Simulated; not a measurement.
## Pd(100) / 4.5 Å / 7 layers Rh(100) / 4.5 Å / Pd(100): current against voltage

Aim: the current through Pd(100) / 4.5 Å / 7 layers Rh(100) / 4.5 Å / Pd(100) against voltage, with the density solved under bias.

Method: plane-wave DFT, PBE, PAW files; density and current solved under bias between two reservoirs (Landauer), atoms on ideal sites; PAW set soft_1.

### Step 1. Starting point

The cell holds 33 atoms: 26 Pd and 7 Rh. Its edges and angles: a = 2.751 Å, b = 2.751 Å, c = 80.584 Å, α = 90.0°, β = 90.0°, γ = 90.0°. It derives from Pd and Rh. Regions: left lead, 13 atoms (13 Pd); right lead, 13 atoms (13 Pd); film, 7 atoms (7 Rh). Vacuum lies along c.

### Step 2. With a voltage probe of 100 meV

The density is solved on a 7×7 mesh with one point along the slab's normal, since vacuum closes the cell; the transmission takes a finer 14×14 mesh, because tunnelling weighs small parts of the zone. The current is taken at 300 K, and the energy step of 0.036 eV resolves that Fermi function; the density is filled with the wider smearing of 0.1 eV, which the coarser mesh needs. The outer part of each lead acts as a reservoir. The middle film gets a voltage probe: a level width of 0.1 eV and a Fermi level of its own, at which no net current enters it.

File input.yaml:

```yaml
crystal:
  lattice:
    - [2.7505039575, 0.0, 0.0]
    - [0.0, 2.7505039575, 0.0]
    - [0.0, 0.0, 80.5839629381]
  atoms:
    - { symbol: Pd, position: [0.0, 0.0, 0.086865919] }
    - { symbol: Pd, position: [0.5, 0.5, 0.1110009942] }
    - { symbol: Pd, position: [0.0, 0.0, 0.1351360693] }
    - { symbol: Pd, position: [0.5, 0.5, 0.1592711444] }
    - { symbol: Pd, position: [0.0, 0.0, 0.1834062196] }
    - { symbol: Pd, position: [0.5, 0.5, 0.2075412947] }
    - { symbol: Pd, position: [0.0, 0.0, 0.2316763698] }
    - { symbol: Pd, position: [0.5, 0.5, 0.255811445] }
    - { symbol: Pd, position: [0.0, 0.0, 0.2799465201] }
    - { symbol: Pd, position: [0.5, 0.5, 0.3040815952] }
    - { symbol: Pd, position: [0.0, 0.0, 0.3282166704] }
    - { symbol: Pd, position: [0.5, 0.5, 0.3523517455] }
    - { symbol: Pd, position: [0.0, 0.0, 0.3764868206] }
    - { symbol: Rh, position: [0.5, 0.5, 0.4323291971] }
    - { symbol: Rh, position: [0.0, 0.0, 0.4548861314] }
    - { symbol: Rh, position: [0.5, 0.5, 0.4774430657] }
    - { symbol: Rh, position: [0.0, 0.0, 0.5] }
    - { symbol: Rh, position: [0.5, 0.5, 0.5225569343] }
    - { symbol: Rh, position: [0.0, 0.0, 0.5451138686] }
    - { symbol: Rh, position: [0.5, 0.5, 0.5676708029] }
    - { symbol: Pd, position: [0.0, 0.0, 0.6235131794] }
    - { symbol: Pd, position: [0.5, 0.5, 0.6476482545] }
    - { symbol: Pd, position: [0.0, 0.0, 0.6717833296] }
    - { symbol: Pd, position: [0.5, 0.5, 0.6959184048] }
    - { symbol: Pd, position: [0.0, 0.0, 0.7200534799] }
    - { symbol: Pd, position: [0.5, 0.5, 0.744188555] }
    - { symbol: Pd, position: [0.0, 0.0, 0.7683236302] }
    - { symbol: Pd, position: [0.5, 0.5, 0.7924587053] }
    - { symbol: Pd, position: [0.0, 0.0, 0.8165937804] }
    - { symbol: Pd, position: [0.5, 0.5, 0.8407288556] }
    - { symbol: Pd, position: [0.0, 0.0, 0.8648639307] }
    - { symbol: Pd, position: [0.5, 0.5, 0.8889990058] }
    - { symbol: Pd, position: [0.0, 0.0, 0.913134081] }
kpoints:
  mp_grid: { grid: [7, 7, 1] }
hamiltonian:
  xc: pbe
  pseudopotentials: { kind: paw, paw: { folder: soft_1 } }
scf:
  occupations: { method: fermi_dirac, width: 0.1 }
  max_iter: 80
output:
  current_voltage:
    leads: [[5, 7], [25, 27]]
    bias: [0.5]
    kmesh: [14, 14]
    de: 0.036
    electrode_ends: [12, 20]
    voltage_probe: { sites: [13, 19], broadening: 0.1 }
  write_potential: true
  write_density: true
  volumetric_format: npy
```

Run with:

```console
$ dft run input.yaml --threads 4 --pin off --max-ram 15360MiB --backend cpu --events-out ev --progress --plain --runs-dir out
```

Numbers of over 12 decimals in the logs are rounded to 6 here.

Output:

```text
Engine: dft, aarch64-unknown-linux-gnu
Pseudopotentials: kind: paw
Pseudopotential: Pd, paw, valence charge 18, recommended cutoff 420 eV (normal), soft_1/Pd.paw
Pseudopotential: Rh, paw, valence charge 17, recommended cutoff 420 eV (normal), soft_1/Rh.paw
Functional definition: PBE
  parameter kappa = 0.804
  parameter beta = 0.066725
  exchange = pbe_x(kappa = kappa, mu = beta*pi^2/3)
  correlation = pbe_c(beta = beta)
Crystal: 33 atoms, lattice volume = 609.640 Å³
Basis set: ecut = 420 eV, 12169 PW (Γ)
Bands: 353, of which v1, the nominal top of the filled ones, is band 294 counted from 1 (293 counted from 0)
Symmetry: 16 space group operations
Space group: P4/mmm (ITA 123), of the structure as read, at distance tolerance 8.5e-5 Å
k-points: 10 of 49
Non-local potential: Pd, projectors of the file, l = 0: 2, l = 1: 2, l = 2: 2, l = 3: 1
Non-local potential: Rh, projectors of the file, l = 0: 3, l = 1: 2, l = 2: 2, l = 3: 1
PAW form: soft (Blöchl's): semilocal exchange-correlation on the pseudo side does not see the compensation charge
PAW one-centre angular grid: Pd, 590 points (default); XC on 64 Gauss nodes
PAW one-centre angular grid: Rh, 590 points (default); XC on 64 Gauss nodes
Initial wavefunctions: pseudopotential atomic-orbital guess
Functional: x = pbe(κ = 0.804, μ = 0.219515), c = pbe(β = 0.066725)
SCF iter   1: F=—  HF=-226173.690701 eV  |F-HF|=—  |Δ(HF+E_count)|=         —  Δρ=1.97e-1  dr2=1.88e4  ethr=3.10e-3  ⟨swp⟩=5.9  Hψ=13878  notcnv=0  defer=129
preconditioner: auto → LDOS  [metal: Δε(μ)=0.010 eV  Ē_g=7.362 eV  σ=0.100 eV  W_gap=0.03  n_scr=216 (ndim 8)  ℏωp=27.0 eV  f_vac=0.191  D(μ)=47.31/eV (n_scr^D=600)  β→1.0]
SCF iter   2: F=—  HF=-226359.953693 eV  |F-HF|=—  |Δ(HF+E_count)|=    1.86e2  Δρ=3.71e-1  dr2=1.25e5  ethr=3.10e-3  ⟨swp⟩=4.0  Hψ=9432  notcnv=0  defer=243  recentre
SCF iter   3: F=—  HF=-226120.123417 eV  |F-HF|=—  |Δ(HF+E_count)|=    2.40e2  Δρ=9.84e-2  dr2=6.84e3  ethr=3.10e-3  ⟨swp⟩=3.1  Hψ=9145  notcnv=0  defer=270
SCF iter   4: F=—  HF=-226115.966826 eV  |F-HF|=—  |Δ(HF+E_count)|=    4.16e0  Δρ=7.67e-2  dr2=4.59e3  ethr=3.10e-3  ⟨swp⟩=2.2  Hψ=5597  notcnv=0  defer=296
SCF iter   5: F=—  HF=-226112.471316 eV  |F-HF|=—  |Δ(HF+E_count)|=    3.50e0  Δρ=2.13e-2  dr2=3.55e2  ethr=3.10e-3  ⟨swp⟩=2.1  Hψ=5503  notcnv=0  defer=292
SCF iter   6: F=—  HF=-226112.106833 eV  |F-HF|=—  |Δ(HF+E_count)|=   3.64e-1  Δρ=1.26e-2  dr2=4.82e1  ethr=3.10e-3  ⟨swp⟩=2.0  Hψ=3702  notcnv=0  defer=293
SCF iter   7: F=—  HF=-226112.035431 eV  |F-HF|=—  |Δ(HF+E_count)|=   7.14e-2  Δρ=3.84e-3  dr2=4.47e0  ethr=3.10e-3  ⟨swp⟩=1.3  Hψ=3986  notcnv=0  defer=294
SCF iter   8: F=—  HF=-226112.015214 eV  |F-HF|=—  |Δ(HF+E_count)|=   2.02e-2  Δρ=1.93e-3  dr2=2.40e-1  ethr=7.61e-4  ⟨swp⟩=1.2  Hψ=3233  notcnv=0  defer=299
SCF iter   9: F=—  HF=-226112.010872 eV  |F-HF|=—  |Δ(HF+E_count)|=   4.34e-3  Δρ=9.56e-4  dr2=9.37e-2  ethr=4.09e-5  ⟨swp⟩=2.0  Hψ=4708  notcnv=0  defer=299
SCF iter  10: F=—  HF=-226112.010543 eV  |F-HF|=—  |Δ(HF+E_count)|=   3.29e-4  Δρ=5.81e-4  dr2=2.72e-1  ethr=1.60e-5  ⟨swp⟩=1.6  Hψ=4044  notcnv=0  defer=299  recentre
SCF iter  11: F=—  HF=-226112.010241 eV  |F-HF|=—  |Δ(HF+E_count)|=   3.02e-4  Δρ=2.28e-4  dr2=3.21e-3  ethr=1.60e-5  ⟨swp⟩=1.1  Hψ=3409  notcnv=0  defer=299
SCF iter  12: F=—  HF=-226112.010213 eV  |F-HF|=—  |Δ(HF+E_count)|=   2.77e-5  Δρ=9.47e-5  dr2=3.03e-4  ethr=5.47e-7  ⟨swp⟩=1.7  Hψ=3939  notcnv=0  defer=299
SCF iter  13: F=—  HF=-226112.010237 eV  |F-HF|=—  |Δ(HF+E_count)|=   2.33e-5  Δρ=2.75e-5  dr2=4.37e-5  ethr=5.17e-8  ⟨swp⟩=2.0  Hψ=4220  notcnv=0  defer=299
SCF iter  14: F=—  HF=-226112.010052 eV  |F-HF|=—  |Δ(HF+E_count)|=   1.84e-4  Δρ=1.06e-5  dr2=4.54e-6  ethr=7.44e-9  ⟨swp⟩=1.8  Hψ=3882  notcnv=0  defer=300
SCF iter  15: F=—  HF=-226112.010052 eV  |F-HF|=—  |Δ(HF+E_count)|=   3.67e-8  Δρ=6.91e-6  dr2=1.15e-6  ethr=7.73e-10  ⟨swp⟩=1.9  Hψ=4602  notcnv=0  defer=300
SCF iter  16: F=—  HF=-226112.010052 eV  |F-HF|=—  |Δ(HF+E_count)|=   6.29e-9  Δρ=3.59e-6  dr2=3.24e-7  ethr=1.97e-10  ⟨swp⟩=1.7  Hψ=3261  notcnv=0  defer=300
SCF iter  17: F=-226112.010052 eV  HF=-226112.010052 eV  |F-HF|=4.11e-8  |Δ(HF+E_count)|=   5.94e-9  Δρ=1.55e-6  dr2=4.34e-8  ethr=1.70e-11  ⟨swp⟩=12.7  Hψ=12532  notcnv=0
SCF 1 converged in 17 iterations: F = -226112.010052 eV  dr2 = 4.34e-8
  greatest PAW one-centre occupation: 1.000 electrons in one spin orbital (limit 2), on the Rh atom at site 18 (counted from 0), in its partial waves of l = 0
bias +0 V, iteration  1: dr2 4.99e-1 eV, mean Fermi level 14.8337 eV
bias +0 V, iteration  2: dr2 2.57e-2 eV, mean Fermi level 14.8323 eV
bias +0 V, iteration  3: dr2 7.10e-3 eV, mean Fermi level 14.8338 eV
bias +0 V, iteration  4: dr2 9.69e-4 eV, mean Fermi level 14.8333 eV
bias +0 V, iteration  5: dr2 2.68e-4 eV, mean Fermi level 14.8336 eV
bias +0 V, iteration  6: dr2 1.62e-5 eV, mean Fermi level 14.8337 eV
bias +0 V, iteration  7: dr2 5.24e-6 eV, mean Fermi level 14.8336 eV
bias +0 V, iteration  8: dr2 7.73e-7 eV, mean Fermi level 14.8336 eV
bias +0 V, iteration  9: dr2 1.55e-7 eV, mean Fermi level 14.8336 eV
bias +0 V, iteration 10: dr2 3.08e-8 eV, mean Fermi level 14.8336 eV
transmission: 245 of 2448 steps passed
transmission: 490 of 2448 steps passed
[...]
transmission: 2448 of 2448 steps passed
bias +0.5 V, iteration  1: dr2 3.97e3 eV, mean Fermi level 14.8932 eV
bias +0.5 V, iteration  2: dr2 9.17e2 eV, mean Fermi level 14.8320 eV
bias +0.5 V, iteration  3: dr2 6.62e0 eV, mean Fermi level 14.8429 eV
bias +0.5 V, iteration  4: dr2 1.71e0 eV, mean Fermi level 14.8329 eV
bias +0.5 V, iteration  5: dr2 1.37e-1 eV, mean Fermi level 14.8335 eV
bias +0.5 V, iteration  6: dr2 3.02e-3 eV, mean Fermi level 14.8331 eV
bias +0.5 V, iteration  7: dr2 1.24e-3 eV, mean Fermi level 14.8330 eV
bias +0.5 V, iteration  8: dr2 1.89e-3 eV, mean Fermi level 14.8333 eV
bias +0.5 V, iteration  9: dr2 1.05e-4 eV, mean Fermi level 14.8331 eV
bias +0.5 V, iteration 10: dr2 2.01e-4 eV, mean Fermi level 14.8331 eV
bias +0.5 V, iteration 11: dr2 2.83e-6 eV, mean Fermi level 14.8331 eV
bias +0.5 V, iteration 12: dr2 2.93e-6 eV, mean Fermi level 14.8331 eV
bias +0.5 V, iteration 13: dr2 2.55e-6 eV, mean Fermi level 14.8331 eV
bias +0.5 V, iteration 14: dr2 1.73e-6 eV, mean Fermi level 14.8331 eV
bias +0.5 V, iteration 15: dr2 6.33e-8 eV, mean Fermi level 14.8331 eV
transmission: 245 of 2448 steps passed
transmission: 490 of 2448 steps passed
[...]
transmission: 2448 of 2448 steps passed
bias +0.5 V, iteration  1: dr2 1.34e-1 eV, mean Fermi level 14.8343 eV
bias +0.5 V, iteration  2: dr2 5.16e-2 eV, mean Fermi level 14.8342 eV
bias +0.5 V, iteration  3: dr2 6.27e-3 eV, mean Fermi level 14.8342 eV
bias +0.5 V, iteration  4: dr2 6.59e-5 eV, mean Fermi level 14.8343 eV
bias +0.5 V, iteration  5: dr2 2.11e-5 eV, mean Fermi level 14.8343 eV
bias +0.5 V, iteration  6: dr2 2.53e-7 eV, mean Fermi level 14.8343 eV
bias +0.5 V, iteration  7: dr2 8.40e-8 eV, mean Fermi level 14.8343 eV
transmission: 245 of 2448 steps passed
transmission: 490 of 2448 steps passed
[...]
transmission: 2448 of 2448 steps passed
bias +0.5 V, iteration  1: dr2 3.96e-2 eV, mean Fermi level 14.8336 eV
bias +0.5 V, iteration  2: dr2 1.52e-2 eV, mean Fermi level 14.8337 eV
bias +0.5 V, iteration  3: dr2 9.11e-4 eV, mean Fermi level 14.8336 eV
bias +0.5 V, iteration  4: dr2 1.38e-5 eV, mean Fermi level 14.8336 eV
bias +0.5 V, iteration  5: dr2 7.42e-6 eV, mean Fermi level 14.8336 eV
bias +0.5 V, iteration  6: dr2 3.27e-7 eV, mean Fermi level 14.8336 eV
bias +0.5 V, iteration  7: dr2 1.50e-7 eV, mean Fermi level 14.8336 eV
bias +0.5 V, iteration  8: dr2 2.00e-8 eV, mean Fermi level 14.8336 eV
transmission: 245 of 2448 steps passed
transmission: 490 of 2448 steps passed
[...]
transmission: 2448 of 2448 steps passed
WARN: The output density's exchange-correlation potential varies sharply where the density is thin. Do not read a vacuum level from v_tot or v_xc, or from such a field of the output density. On a cell that repeats whose density bears no net charge and no dipole along the vacuum's axis use v_es (v_loc + v_h of the components); under efield.dipole_correction with no amplitude use v_es + v_field, which holds any externa [...]
SCF converged after 17 iterations
Free energy (F): -226112.010052 eV
Harris-Foulkes:  -226112.010052 eV  (|F-HF|=4.11e-8)
Internal energy: -226110.023409 eV  (E = F + TS)
E sigma→0 (E₀):  -226111.016731 eV
Entropy (-TS):   -1.986643 eV (-60.201 meV/atom)
Fermi energy:    14.830542 eV
--- Per-component energies (eV) ---
  E_band       = -7326.649292
  E_kinetic    = 15426.467655
  E_local      = -958636.147415  (includes V_loc(G=0)·N_el)
  E_nonlocal   = 11732.194581
  E_hartree    = 471795.746680
  E_xc         = -5009.357185
  E_vxc        = -6320.624700  (∫ρ·V_xc dr)
  E_paw        = -124309.053157  (= ΣΔE_a)
  E_vpaw       = -13120.085085  (= ΣTr[D̂ρ^β])
  E_aug_tail   = 0.006844  (compensation charges beyond the density's cutoff)
  E_ewald      = 362890.118587
  E_smearing   = -1.986643  (= −TS)
  E_closure    = -0.000000  (closes the sum)
  Σ components = -226112.010052   (vs F -226112.010052, Δ=0.00e0)
--- Band table (eV; the first three rows and the last of 10) ---
  k-point 0: bands = [... 290 lower, 14.4991, 14.4991, 14.5882, 14.6052, 14.6052, 14.6940, 14.6940, 14.7441, ... 55 higher]
  k-point 1: bands = [... 290 lower, 14.2691, 14.2987, 14.4275, 14.4275, 14.5029, 14.5029, 14.5282, 14.5940, ... 55 higher]
  k-point 2: bands = [... 290 lower, 14.4239, 14.4408, 14.5644, 14.5644, 14.6159, 14.6159, 14.6221, 14.6952, ... 55 higher]
  k-point 9: bands = [... 290 lower, 15.2127, 15.2546, 15.2597, 15.2986, 15.4844, 15.7632, 15.9402, 17.2711, ... 55 higher]
--- Current–voltage curve ---
  leads      : [5, 7] from 7.00 to 30.34 and [25, 27] from 50.25 to 73.58 Å, reservoirs outside 21.85 and 58.73
  electrodes : end at 30.34 and 50.25 Å
  density    : 391 bands, filled at a thermal energy of 1.000e-1 eV; current at 300 K
  bias (V)   current (A)   every other point   every other energy   edges, levels   drop (V)   electrons moved   misfit (meV)   iterations
        +0      0.0000e0            0.0000e0             0.0000e0        0.0000e0     +0.000            0.00e0           40.4   10
      +0.5     3.7891e-6           3.4503e-6            3.8008e-6       2.8384e-8     +0.488           4.74e-3           41.2   30
  At 0 V the conductance is 7.1116e-6 S, 9.4003e13 S/m².
```

Elapsed: 27 min, on 4 threads of Arm Neoverse V1, shared host; peak memory 6.5 GiB.

The column dr2 measures how far the density is from self-consistency, as an energy; F and HF (Harris–Foulkes) agree once it is small.

This step gave:

| Quantity | Value |
| --- | --- |
| free energy | -226112.0101 eV |
| energy at zero smearing | -226111.0167 eV |
| Fermi energy | 14.83 eV |
| conductance at 0 V | 9.40e13 S/m² |
| conductance at 0 V per cell | 0.09179 G₀ |
| current at 0.5 V | 3.79e-6 A |
| voltage drop at 0.5 V | 0.4884 V |
| cell area | 7.565 Å² |
| I/V at the lowest positive bias, per cell | 0.09781 G₀ |

Cell area 7.565 Å². The current through one cell, I by bias:

| bias (V) | current through one cell, I (μA) |
| --- | --- |
| 0.000 | 0 |
| 0.500 | 3.79 |

Curves for up to five of the biases; the window between the two Fermi levels is ±V/2. Transmission per spin, zone mean against energy, zero at the mean Fermi level; read off at these points:

| energy (eV) | 0 V | 0.5 V |
| --- | --- | --- |
| -0.540 | - | 0.0211 |
| -0.504 | - | 0.0210 |
| -0.432 | - | 0.0182 |
| -0.396 | - | 0.0216 |
| -0.324 | - | 0.0221 |
| -0.288 | 0.0222 | 0.0196 |
| -0.216 | 0.0240 | 0.0226 |
| -0.180 | 0.0199 | 0.0205 |
| -0.144 | 0.0205 | 0.0197 |
| -0.072 | 0.0203 | 0.0199 |
| -0.036 | 0.0225 | 0.0211 |
| 0.000 | 0.0224 | 0.0225 |
| 0.036 | 0.0248 | 0.0235 |
| 0.072 | 0.0236 | 0.0241 |
| 0.144 | 0.0262 | 0.0245 |
| 0.180 | 0.0276 | 0.0278 |
| 0.216 | 0.0292 | 0.0304 |
| 0.288 | 0.0311 | 0.0313 |
| 0.324 | - | 0.0314 |
| 0.396 | - | 0.0291 |
| 0.432 | - | 0.0281 |
| 0.504 | - | 0.0288 |
| 0.540 | - | 0.0306 |

Table of open channels of the leads at 0 V, zone mean by energy, zero at the Fermi level:

| energy (eV) | channels left | channels right |
| --- | --- | --- |
| -0.288 | 2.24 | 2.24 |
| -0.252 | 2.27 | 2.27 |
| -0.216 | 2.51 | 2.51 |
| -0.180 | 2.41 | 2.41 |
| -0.144 | 2.37 | 2.37 |
| -0.108 | 2.24 | 2.24 |
| -0.072 | 2.10 | 2.10 |
| -0.036 | 1.82 | 1.82 |
| 0.000 | 1.47 | 1.47 |
| 0.036 | 1.19 | 1.19 |
| 0.072 | 1.07 | 1.07 |
| 0.108 | 1.01 | 1.01 |
| 0.144 | 1.05 | 1.05 |
| 0.180 | 1.05 | 1.05 |
| 0.216 | 0.781 | 0.781 |
| 0.252 | 0.801 | 0.801 |
| 0.288 | 0.658 | 0.658 |

Table of Hartree potential energy less that at 0 V, planar mean, 0.5 V by z:

z (Å), Hartree potential energy less that at 0 V, planar mean, 0.5 V (eV) and a bar from the least value:
```
      0.0      0.002 ###############
      2.5      0.116 ######################
      5.0      0.225 #############################
      7.5      0.249 ##############################
     10.0      0.249 ##############################
     12.5      0.249 ##############################
     15.0      0.248 ##############################
     17.5      0.244 ##############################
     20.0      0.243 ##############################
     22.5      0.245 ##############################
     25.0      0.245 ##############################
     27.5      0.243 ##############################
     30.0      0.241 #############################
     32.5      0.123 ######################
     35.0     -0.001 ###############
     37.5      0.000 ###############
     40.0     -0.002 ###############
     42.5     -0.004 ###############
     45.0     -0.007 ###############
     47.5     -0.052 ############
     50.0     -0.243 
     52.5     -0.245 
     55.0     -0.243 
     57.5     -0.244 
     60.0     -0.247 
     62.5     -0.245 
     65.0     -0.245 
     67.5     -0.248 
     70.0     -0.250 
     72.5     -0.250 
     75.0     -0.241 #
     77.5     -0.139 #######
     80.0     -0.025 ##############
```

The biased cycles converged, and the potential of a lead differs from one period to the next by at most 41 meV, within some hundredths of an eV as wanted.

By hand: at 0.5 V the transmission averages 0.0231 per spin between −V/2 and V/2, so I ≈ G0 T V = 7.748×10⁻⁵ S × 0.0231 × 0.5 V = 8.9e-7 A, against 3.8e-6 A from the program's sum. The listed transmission is the coherent part alone; the rest of the current passes by way of the voltage probe.

(Continued in part 2 of 2.)

[Logs are printed without paths, hosts, clocks, repeated set-up lines and the standing remarks that a program may print on its own settings, such as how far it seeks lower states.]

[Hosts, paths, dates, database ids (printed as entryN), source tags and the programs' standing remarks are cut or masked in the printed files.]
